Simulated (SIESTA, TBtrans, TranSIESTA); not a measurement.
# Transport through 1 layer of CaO(001) between Pb(100) leads, first of a series, part 2 of 2

Aim: the trend of the conductance over a series that starts from 1 layer of CaO(001) between Pb(100) leads. The current runs along the third cell vector; the first and last atoms are layers of the leads.

SIESTA 5.4.2, TranSIESTA 5.4.2 and TBtrans 5.4.2; PBE, numerical atomic orbitals (DZP), PseudoDojo norm-conserving files converted to PSML; Green functions with half-infinite leads (the session's first sound run).

So far, transmission at the Fermi level: step 4 (transmission at zero bias, 15 atoms, case layers 1) 0.492; step 6 (16 atoms, case layers 2) 0.0976; step 8 (19 atoms, case layers 3) 0.0244.

### Step 9. Self-consistent junction, 0 V, 20 atoms, case layers 4

This step: PBE, numerical atomic orbitals (DZP), PseudoDojo norm-conserving files converted to PSML; open system by non-equilibrium Green functions (TranSIESTA 5.4.2).

System of this step: 4 layers of CaO(001) between Pb(100) leads. The cell holds 20 atoms: 12 Pb, 4 O and 4 Ca. Its edges and angles: a = 3.557 Å, b = 3.557 Å, c = 39.915 Å, α = 90.0°, β = 90.0°, γ = 90.0°. Regions: left electrode layer, 4 atoms (4 Pb); scattering region, 12 atoms (4 Pb, 4 O and 4 Ca); right electrode layer, 4 atoms (4 Pb). The structure's axis is c.

Changed here: layers 4.

Input file DEV.fdf:

```
SystemLabel DEV
NumberOfAtoms 20
NumberOfSpecies 3
%block ChemicalSpeciesLabel
  1 82 Pb
  2 8 O
  3 20 Ca
%endblock ChemicalSpeciesLabel
LatticeConstant 1.0 Ang
%block LatticeVectors
  3.556747 0.000000 0.000000
  0.000000 3.556747 0.000000
  0.000000 0.000000 39.915000
%endblock LatticeVectors
AtomicCoordinatesFormat Ang
%block AtomicCoordinatesAndAtomicSpecies
  0.000000 0.000000 1.257500 1
  1.778374 1.778374 3.772500 1
  0.000000 0.000000 6.287500 1
  1.778374 1.778374 8.802500 1
  0.000000 0.000000 11.317500 1
  1.778374 1.778374 13.832500 1
  1.778374 1.778374 16.432500 2
  0.000000 0.000000 16.432500 3
  0.000000 0.000000 18.782500 2
  1.778374 1.778374 18.782500 3
  1.778374 1.778374 21.132500 2
  0.000000 0.000000 21.132500 3
  0.000000 0.000000 23.482500 2
  1.778374 1.778374 23.482500 3
  0.000000 0.000000 26.082500 1
  1.778374 1.778374 28.597500 1
  0.000000 0.000000 31.112500 1
  1.778374 1.778374 33.627500 1
  0.000000 0.000000 36.142500 1
  1.778374 1.778374 38.657500 1
%endblock AtomicCoordinatesAndAtomicSpecies
XC.Functional GGA
XC.Authors PBE
PAO.BasisSize DZP
PAO.EnergyShift 0.01 Ry
PAO.SplitNorm 0.15
Mesh.Cutoff 300 Ry
ElectronicTemperature 300 K
Spin non-polarized
MaxSCFIterations 200
SCF.MustConverge true
SCF.DM.Tolerance 0.002
SCF.H.Tolerance 0.03 eV
TS.SCF.DM.Tolerance 0.0001
TS.SCF.H.Tolerance 2.205e-04 Ry
SCF.Mixer.Method Pulay
SCF.Mixer.Weight 0.05
SCF.Mixer.History 10
WriteMullikenPop 1
%block kgrid.MonkhorstPack
  8 0 0 0.0
  0 8 0 0.0
  0 0 2 0.0
%endblock kgrid.MonkhorstPack
%block TS.Elecs
  Left
  Right
%endblock TS.Elecs
%block TS.Elec.Left
  HS ELEC.TSHS
  DM-init bulk
  chemical-potential Left
  semi-inf-direction -A3
  electrode-position 1
  bulk true
  Eta 0.0001 eV
  Out-of-core true
  tbt.Out-of-core false
%endblock TS.Elec.Left
%block TS.Elec.Right
  HS ELEC.TSHS
  DM-init bulk
  chemical-potential Right
  semi-inf-direction +A3
  electrode-position end -1
  bulk true
  Eta 0.0001 eV
  Out-of-core true
  tbt.Out-of-core false
%endblock TS.Elec.Right
%block TS.ChemPots
  Left
  Right
%endblock TS.ChemPots
%block TS.ChemPot.Left
  mu V/2
  contour.eq
    begin
      C-Left
      T-Left
    end
%endblock TS.ChemPot.Left
%block TS.Contour.C-Left
  part circle
  from -70.0 eV + V/2 to -10 kT + V/2
  points 40
  method g-legendre
%endblock TS.Contour.C-Left
%block TS.Contour.T-Left
  part tail
  from prev to inf
  points 10
  method g-fermi
%endblock TS.Contour.T-Left
%block TS.ChemPot.Right
  mu -V/2
  contour.eq
    begin
      C-Right
      T-Right
    end
%endblock TS.ChemPot.Right
%block TS.Contour.C-Right
  part circle
  from -70.0 eV - V/2 to -10 kT - V/2
  points 40
  method g-legendre
%endblock TS.Contour.C-Right
%block TS.Contour.T-Right
  part tail
  from prev to inf
  points 10
  method g-fermi
%endblock TS.Contour.T-Right
TS.Elecs.Neglect.Principal true
TS.Contours.Eq.Pole 2.5 eV
%block TS.Contours.nEq
  neq
%endblock TS.Contours.nEq
%block TS.Contour.nEq.neq
  part line
  from -|V|/2 - 5 kT to |V|/2 + 5 kT
  delta 0.02 eV
  method mid-rule
%endblock TS.Contour.nEq.neq
Diag.ParallelOverK true
SaveElectrostaticPotential true
DM.UseSaveDM true
SolutionMethod transiesta
TS.Voltage 0 eV
TS.SCF.dQ.Converge false
TS.Contours.nEq.Eta 0.005 eV
```

Started as:

```sh
$ OMP_NUM_THREADS=1 mpirun -n 4 siesta DEV.fdf > s3.scf0.out
```

It took 4.8 min on 4 MPI ranks of Intel Xeon at 2.60GHz (Ice Lake), shared host; peak memory 1.2 GiB.

The open region is not held to a fixed charge; it ends 0.0067 electron over neutrality, which is small. The largest force on an atom between the electrode layers and over 3 Å from them is 1.1 eV/Å, so this geometry lies well off its minimum at this level.

### Step 10. T(E) at 0 V, 20 atoms, case layers 4

This step: PBE, numerical atomic orbitals (DZP), PseudoDojo norm-conserving files converted to PSML; open system by non-equilibrium Green functions (TBtrans 5.4.2).

Input file TBT.fdf:

```
TS.Voltage 0 eV
%block TBT.k
  14 0 0 0.0
  0 14 0 0.0
  0 0 1 0.0
%endblock TBT.k
%block TBT.Contour.line
  from -1.02 eV to 1.02 eV
  delta 0.04 eV
  method mid-rule
%endblock TBT.Contour.line
TBT.T.Bulk true
TBT.DOS.Gf true
TBT.T.Eig 0
TBT.Elecs.Eta 0.0001 eV
%include DEV.fdf
```

Started as:

```sh
$ OMP_NUM_THREADS=1 mpirun -n 4 tbtrans TBT.fdf > s3.tbt0.out
```

Run time: 43 s. Hardware: 4 MPI ranks; peak memory 0.21 GiB.

One spin. Table of transmission by energy, zero at the Fermi level:

| energy (eV) | transmission |
| --- | --- |
| -1.000 | 0.00398 |
| -0.920 | 0.00427 |
| -0.880 | 0.00421 |
| -0.800 | 0.00403 |
| -0.720 | 0.00407 |
| -0.640 | 0.00394 |
| -0.600 | 0.00397 |
| -0.520 | 0.00431 |
| -0.440 | 0.00476 |
| -0.360 | 0.00512 |
| -0.320 | 0.00517 |
| -0.240 | 0.00517 |
| -0.160 | 0.00679 |
| -0.120 | 0.00529 |
| -0.040 | 0.00521 |
| 0.000 | 0.00513 |
| 0.040 | 0.00502 |
| 0.120 | 0.00482 |
| 0.160 | 0.00475 |
| 0.240 | 0.0103 |
| 0.320 | 0.00468 |
| 0.360 | 0.00471 |
| 0.440 | 0.00495 |
| 0.520 | 0.00538 |
| 0.600 | 0.00579 |
| 0.640 | 0.00601 |
| 0.720 | 0.00653 |
| 0.800 | 0.00752 |
| 0.880 | 0.00788 |
| 0.920 | 0.00832 |
| 1.000 | 0.00934 |

The conductance is 0.00512 G0, 0.010 times that of the case layers 1. The thermopower is positive, since T(E) falls through the Fermi level. By hand: Mott's formula S = −(π²k²T/3e) d ln T/dE has the factor 7.33 µV/K × eV at 300 K; T(−0.05 eV) = 0.005217 and T(+0.05 eV) = 0.004997 give a slope of -0.430 per eV and S ≈ 3.15 µV/K, against 3.31 from the full integral. Per area that is a resistance of 0.319 Ω µm².

### Step 11. Self-consistent junction, 0 V, 23 atoms, case layers 5

This step: PBE, numerical atomic orbitals (DZP), PseudoDojo norm-conserving files converted to PSML; open system by non-equilibrium Green functions (TranSIESTA 5.4.2).

System of this step: 5 layers of CaO(001) between Pb(100) leads. The cell holds 23 atoms: 13 Pb, 5 O and 5 Ca. Cell: a = 3.557 Å, b = 3.557 Å, c = 44.780 Å, α = 90.0°, β = 90.0°, γ = 90.0°. Regions: left electrode layer, 4 atoms (4 Pb); scattering region, 15 atoms (5 Pb, 5 O and 5 Ca); right electrode layer, 4 atoms (4 Pb). The structure's axis is c.

Changed here: layers 5.

DEV.fdf, as its differences from that of step 9:

```diff
@@ -1,3 +1,3 @@
 SystemLabel DEV
-NumberOfAtoms 20
+NumberOfAtoms 23
 NumberOfSpecies 3
@@ -12,3 +12,3 @@
   0.000000 3.556747 0.000000
-  0.000000 0.000000 39.915000
+  0.000000 0.000000 44.780000
 %endblock LatticeVectors
@@ -30,8 +30,11 @@
   1.778374 1.778374 23.482500 3
-  0.000000 0.000000 26.082500 1
-  1.778374 1.778374 28.597500 1
-  0.000000 0.000000 31.112500 1
-  1.778374 1.778374 33.627500 1
-  0.000000 0.000000 36.142500 1
-  1.778374 1.778374 38.657500 1
+  1.778374 1.778374 25.832500 2
+  0.000000 0.000000 25.832500 3
+  1.778374 1.778374 28.432500 1
+  0.000000 0.000000 30.947500 1
+  1.778374 1.778374 33.462500 1
+  0.000000 0.000000 35.977500 1
+  1.778374 1.778374 38.492500 1
+  0.000000 0.000000 41.007500 1
+  1.778374 1.778374 43.522500 1
 %endblock AtomicCoordinatesAndAtomicSpecies
```

Started as:

```sh
$ OMP_NUM_THREADS=1 mpirun -n 4 siesta DEV.fdf > s4.scf0.out
```

The job ended after 4.6 min (4 MPI ranks; peak memory 1.3 GiB).

The open region is not held to a fixed charge; it ends 0.0032 electron over neutrality, which is small. The largest force on an atom between the electrode layers and over 3 Å from them is 1.1 eV/Å, so this geometry lies well off its minimum at this level.

### Step 12. T(E) at 0 V, 23 atoms, case layers 5

This step: PBE, numerical atomic orbitals (DZP), PseudoDojo norm-conserving files converted to PSML; open system by non-equilibrium Green functions (TBtrans 5.4.2).

TBT.fdf is that of step 10.

Started as:

```sh
$ OMP_NUM_THREADS=1 mpirun -n 4 tbtrans TBT.fdf > s4.tbt0.out
```

Elapsed: 44 s, on 4 MPI ranks; peak memory 0.21 GiB.

One spin. The transmission by energy, zero at the Fermi level:

energy (eV), transmission and a bar from the least value:
```
   -1.000    0.00078 
   -0.960    0.00081 
   -0.880    0.00083 
   -0.840    0.00082 
   -0.800    0.00082 
   -0.720    0.00085 
   -0.680    0.00085 
   -0.640    0.00086 
   -0.560    0.00091 #
   -0.520    0.00095 #
   -0.440    0.00105 #
   -0.400    0.00110 #
   -0.360    0.00114 ##
   -0.280    0.00119 ##
   -0.240    0.00122 ##
   -0.200    0.00126 ##
   -0.120    0.00131 ##
   -0.080    0.00133 ##
   -0.040    0.00135 ###
    0.000    0.00137 ###
    0.040    0.00139 ###
    0.080    0.00141 ###
    0.120    0.00143 ###
    0.200    0.00150 ###
    0.240    0.00231 #######
    0.280    0.00161 ####
    0.360    0.00175 ####
    0.400    0.00184 #####
    0.440    0.00197 #####
    0.520    0.00229 #######
    0.560    0.00248 ########
    0.640    0.00291 #########
    0.680    0.00317 ###########
    0.720    0.00347 ############
    0.800    0.00435 ################
    0.840    0.00468 #################
    0.880    0.00523 ####################
    0.960    0.00664 ##########################
    1.000    0.00754 ##############################
```

The conductance is 0.00137 G0, 0.0028 times that of the case layers 1. The thermopower is negative, since T(E) rises through the Fermi level. Per area that is a resistance of 1.19 Ω µm².

### Step 13. The junction at zero bias, 24 atoms, case layers 6

This step: PBE, numerical atomic orbitals (DZP), PseudoDojo norm-conserving files converted to PSML; open system by non-equilibrium Green functions (TranSIESTA 5.4.2).

System of this step: 6 layers of CaO(001) between Pb(100) leads. The cell holds 24 atoms: 12 Pb, 6 O and 6 Ca. Its edges and angles: a = 3.557 Å, b = 3.557 Å, c = 44.615 Å, α = 90.0°, β = 90.0°, γ = 90.0°. Regions: left electrode layer, 4 atoms (4 Pb); scattering region, 16 atoms (4 Pb, 6 O and 6 Ca); right electrode layer, 4 atoms (4 Pb). The structure's axis is c.

Changed here: layers 6.

DEV.fdf, as its differences from that of step 11:

```diff
@@ -1,3 +1,3 @@
 SystemLabel DEV
-NumberOfAtoms 23
+NumberOfAtoms 24
 NumberOfSpecies 3
@@ -12,3 +12,3 @@
   0.000000 3.556747 0.000000
-  0.000000 0.000000 44.780000
+  0.000000 0.000000 44.615000
 %endblock LatticeVectors
@@ -32,9 +32,10 @@
   0.000000 0.000000 25.832500 3
-  1.778374 1.778374 28.432500 1
-  0.000000 0.000000 30.947500 1
-  1.778374 1.778374 33.462500 1
-  0.000000 0.000000 35.977500 1
-  1.778374 1.778374 38.492500 1
-  0.000000 0.000000 41.007500 1
-  1.778374 1.778374 43.522500 1
+  0.000000 0.000000 28.182500 2
+  1.778374 1.778374 28.182500 3
+  0.000000 0.000000 30.782500 1
+  1.778374 1.778374 33.297500 1
+  0.000000 0.000000 35.812500 1
+  1.778374 1.778374 38.327500 1
+  0.000000 0.000000 40.842500 1
+  1.778374 1.778374 43.357500 1
 %endblock AtomicCoordinatesAndAtomicSpecies
```

Started as:

```sh
$ OMP_NUM_THREADS=1 mpirun -n 4 siesta DEV.fdf > s5.scf0.out
```

Elapsed: 9.9 min, on 4 MPI ranks; peak memory 1.3 GiB.

The open region is not held to a fixed charge; it ends 0.0077 electron over neutrality, which is small. The largest force on an atom between the electrode layers and over 3 Å from them is 1.1 eV/Å, so this geometry lies well off its minimum at this level.

### Step 14. Transmission at zero bias, 24 atoms, case layers 6

This step: PBE, numerical atomic orbitals (DZP), PseudoDojo norm-conserving files converted to PSML; open system by non-equilibrium Green functions (TBtrans 5.4.2).

TBT.fdf is that of step 12.

Started as:

```sh
$ OMP_NUM_THREADS=1 mpirun -n 4 tbtrans TBT.fdf > s5.tbt0.out
```

Elapsed: 44 s, on 4 MPI ranks; peak memory 0.24 GiB.

One spin. Transmission against energy, zero at the Fermi level:

| energy (eV) | transmission |
| --- | --- |
| -1.000 | 1.7e-4 |
| -0.960 | 1.7e-4 |
| -0.880 | 1.8e-4 |
| -0.840 | 1.8e-4 |
| -0.800 | 1.8e-4 |
| -0.720 | 1.9e-4 |
| -0.680 | 1.9e-4 |
| -0.640 | 2.0e-4 |
| -0.560 | 2.1e-4 |
| -0.520 | 2.3e-4 |
| -0.440 | 2.5e-4 |
| -0.400 | 2.6e-4 |
| -0.360 | 2.7e-4 |
| -0.280 | 3.0e-4 |
| -0.240 | 3.1e-4 |
| -0.200 | 3.2e-4 |
| -0.120 | 3.5e-4 |
| -0.080 | 3.6e-4 |
| -0.040 | 3.8e-4 |
| 0.000 | 4.0e-4 |
| 0.040 | 4.2e-4 |
| 0.080 | 4.4e-4 |
| 0.120 | 4.6e-4 |
| 0.200 | 5.2e-4 |
| 0.240 | 5.6e-4 |
| 0.280 | 6.1e-4 |
| 0.360 | 7.2e-4 |
| 0.400 | 7.9e-4 |
| 0.440 | 8.8e-4 |
| 0.520 | 0.00113 |
| 0.560 | 0.00128 |
| 0.640 | 0.00170 |
| 0.680 | 0.00199 |
| 0.720 | 0.00234 |
| 0.800 | 0.00336 |
| 0.840 | 0.00407 |
| 0.880 | 0.00500 |
| 0.960 | 0.00766 |
| 1.000 | 0.00947 |

The conductance is 4.0e-4 G0, 8.0e-4 times that of the case layers 1. The thermopower is negative, since T(E) rises through the Fermi level. Per area that is a resistance of 4.09 Ω µm².

### Step 15. Self-consistent junction, 0 V, 27 atoms, case layers 7

This step: PBE, numerical atomic orbitals (DZP), PseudoDojo norm-conserving files converted to PSML; open system by non-equilibrium Green functions (TranSIESTA 5.4.2).

System of this step: 7 layers of CaO(001) between Pb(100) leads. The cell holds 27 atoms: 13 Pb, 7 O and 7 Ca. Its edges and angles: a = 3.557 Å, b = 3.557 Å, c = 49.480 Å, α = 90.0°, β = 90.0°, γ = 90.0°. Regions: left electrode layer, 4 atoms (4 Pb); scattering region, 19 atoms (5 Pb, 7 O and 7 Ca); right electrode layer, 4 atoms (4 Pb). The structure's axis is c.

Changed here: layers 7.

DEV.fdf, as its differences from that of step 13:

```diff
@@ -1,3 +1,3 @@
 SystemLabel DEV
-NumberOfAtoms 24
+NumberOfAtoms 27
 NumberOfSpecies 3
@@ -12,3 +12,3 @@
   0.000000 3.556747 0.000000
-  0.000000 0.000000 44.615000
+  0.000000 0.000000 49.480000
 %endblock LatticeVectors
@@ -34,8 +34,11 @@
   1.778374 1.778374 28.182500 3
-  0.000000 0.000000 30.782500 1
-  1.778374 1.778374 33.297500 1
-  0.000000 0.000000 35.812500 1
-  1.778374 1.778374 38.327500 1
-  0.000000 0.000000 40.842500 1
-  1.778374 1.778374 43.357500 1
+  1.778374 1.778374 30.532500 2
+  0.000000 0.000000 30.532500 3
+  1.778374 1.778374 33.132500 1
+  0.000000 0.000000 35.647500 1
+  1.778374 1.778374 38.162500 1
+  0.000000 0.000000 40.677500 1
+  1.778374 1.778374 43.192500 1
+  0.000000 0.000000 45.707500 1
+  1.778374 1.778374 48.222500 1
 %endblock AtomicCoordinatesAndAtomicSpecies
```

Started as:

```sh
$ OMP_NUM_THREADS=1 mpirun -n 4 siesta DEV.fdf > s6.scf0.out
```

It took 4.9 min on 4 MPI ranks; peak memory 1.3 GiB.

The open region is not held to a fixed charge; it ends 0.0035 electron over neutrality, which is small. The largest force on an atom between the electrode layers and over 3 Å from them is 1.1 eV/Å, so this geometry lies well off its minimum at this level.

### Step 16. Transmission at zero bias, 27 atoms, case layers 7

This step: PBE, numerical atomic orbitals (DZP), PseudoDojo norm-conserving files converted to PSML; open system by non-equilibrium Green functions (TBtrans 5.4.2).

TBT.fdf is that of step 14.

Started as:

```sh
$ OMP_NUM_THREADS=1 mpirun -n 4 tbtrans TBT.fdf > s6.tbt0.out
```

The job ended after 47 s (4 MPI ranks; peak memory 0.22 GiB).

One spin. Transmission against energy, zero at the Fermi level:

energy (eV), log10 transmission and a bar from the least value:
```
   -1.000       -4.5 
   -0.960       -4.4 
   -0.880       -4.4 
   -0.840       -4.4 #
   -0.800       -4.4 #
   -0.720       -4.4 #
   -0.680       -4.4 #
   -0.640       -4.3 #
   -0.560       -4.3 ##
   -0.520       -4.3 ##
   -0.440       -4.2 ###
   -0.400       -4.2 ###
   -0.360       -4.2 ###
   -0.280       -4.1 ####
   -0.240       -4.1 ####
   -0.200       -4.1 #####
   -0.120       -4.0 #####
   -0.080       -4.0 ######
   -0.040       -4.0 ######
    0.000       -3.9 ######
    0.040       -3.9 #######
    0.080       -3.9 #######
    0.120       -3.8 ########
    0.200       -3.7 #########
    0.240       -3.7 #########
    0.280       -3.6 ##########
    0.360       -3.5 ###########
    0.400       -3.5 ############
    0.440       -3.4 #############
    0.520       -3.2 ##############
    0.560       -3.2 ###############
    0.640       -3.0 ##################
    0.680       -2.9 ###################
    0.720       -2.8 ####################
    0.800       -2.5 #######################
    0.840       -2.4 #########################
    0.880       -2.2 ##########################
    0.960       -2.0 #############################
    1.000       -1.9 ##############################
```

The conductance is 1.2e-4 G0, 2.4e-4 times that of the case layers 1. The thermopower is negative, since T(E) rises through the Fermi level. Per area that is a resistance of 13.7 Ω µm².

### Step 17. Comparing the runs

Results by setting:

| case | conductance (G₀) |
| --- | --- |
| layers 1 | 0.4971 |
| layers 2 | 0.09670 |
| layers 3 | 0.02426 |
| layers 4 | 0.005120 |
| layers 5 | 0.001369 |
| layers 6 | 3.99e-4 |
| layers 7 | 1.19e-4 |

The runs together. Transmission against energy, zero at the Fermi level:

| energy (eV) | layers 1 | layers 2 | layers 3 | layers 5 | layers 6 | layers 7 |
| --- | --- | --- | --- | --- | --- | --- |
| -1.000 | 0.422 | 0.0926 | 0.0270 | 7.8e-4 | 1.7e-4 | 3.5e-5 |
| -0.840 | 0.509 | 0.0999 | 0.0258 | 8.2e-4 | 1.8e-4 | 3.8e-5 |
| -0.800 | 0.513 | 0.0957 | 0.0249 | 8.2e-4 | 1.8e-4 | 3.9e-5 |
| -0.720 | 0.446 | 0.0888 | 0.0239 | 8.5e-4 | 1.9e-4 | 4.2e-5 |
| -0.600 | 0.455 | 0.0782 | 0.0212 | 8.8e-4 | 2.1e-4 | 4.7e-5 |
| -0.560 | 0.438 | 0.0786 | 0.0217 | 9.1e-4 | 2.1e-4 | 5.0e-5 |
| -0.440 | 0.476 | 0.0938 | 0.0261 | 0.00105 | 2.5e-4 | 5.9e-5 |
| -0.280 | 0.487 | 0.102 | 0.0273 | 0.00119 | 3.0e-4 | 7.5e-5 |
| -0.160 | 0.503 | 0.110 | 0.0458 | 0.00149 | 3.4e-4 | 9.0e-5 |
| -0.120 | 0.506 | 0.120 | 0.0281 | 0.00131 | 3.5e-4 | 9.5e-5 |
| 0.000 | 0.492 | 0.0976 | 0.0244 | 0.00137 | 4.0e-4 | 1.2e-4 |
| 0.160 | 0.514 | 0.0725 | 0.0191 | 0.00146 | 4.9e-4 | 1.7e-4 |
| 0.280 | 0.440 | 0.0658 | 0.0175 | 0.00161 | 6.1e-4 | 2.3e-4 |
| 0.440 | 0.404 | 0.0664 | 0.0176 | 0.00197 | 8.8e-4 | 4.0e-4 |
| 0.560 | 0.433 | 0.0649 | 0.0204 | 0.00248 | 0.00128 | 6.9e-4 |
| 0.720 | 0.449 | 0.0567 | 0.0174 | 0.00347 | 0.00234 | 0.00174 |
| 0.840 | 0.445 | 0.0551 | 0.0178 | 0.00468 | 0.00407 | 0.00425 |
| 1.000 | 0.431 | 0.0634 | 0.0200 | 0.00754 | 0.00947 | 0.0121 |

### Step 18. The series

This step: conductance over a series of junctions (SIESTA post-processed).

The members are gathered to read the trend.

The conductance by layers:

| layers | conductance (G0 = 2e²/h, a cell) |
| --- | --- |
| 1.00 | 0.497 |
| 2.00 | 0.0967 |
| 3.00 | 0.0243 |
| 4.00 | 0.00512 |
| 5.00 | 0.00137 |
| 6.00 | 4.0e-4 |
| 7.00 | 1.2e-4 |

### Step 19. Results

```yaml
conductance_layers_1: 0.497 G₀
conductance_layers_7: 1.2e-4 G₀
```

In words: The conductance goes from 0.497 to 1.2e-4 G0 as the number of layers goes from 1 to 7, falling at every step. Past the first member it decays as exp(−βx) with β = 1.35 per layer. By hand from the second and last members: ln(0.0967 / 1.2e-4) / (7 − 2) = 1.34. In the case layers 1 the junction passes 33 % of what the lead's channels allow. The geometry stands as built, unrelaxed. The transverse mesh and the energy step were not refined, so the conductance is not shown to be converged. TranSIESTA warns that the electrodes have fewer than the 20 k-points along the current that it recommends. The film is strained to the lead's lattice, with one termination and registry. Spin-orbit coupling is left out. Of the session's 25 records, 9 are not shown: repeated electrode runs and relaxations, cycles of the same form as earlier ones, some side tests of settings, or summaries that rest on unsound runs.

[Logs are printed without paths, hosts, clocks, repeated set-up lines and the standing remarks that a program may print on its own settings, such as how far it seeks lower states.]

[Hosts, paths, dates, database ids (printed as entryN), source tags and the programs' standing remarks are cut or masked in the printed files.]
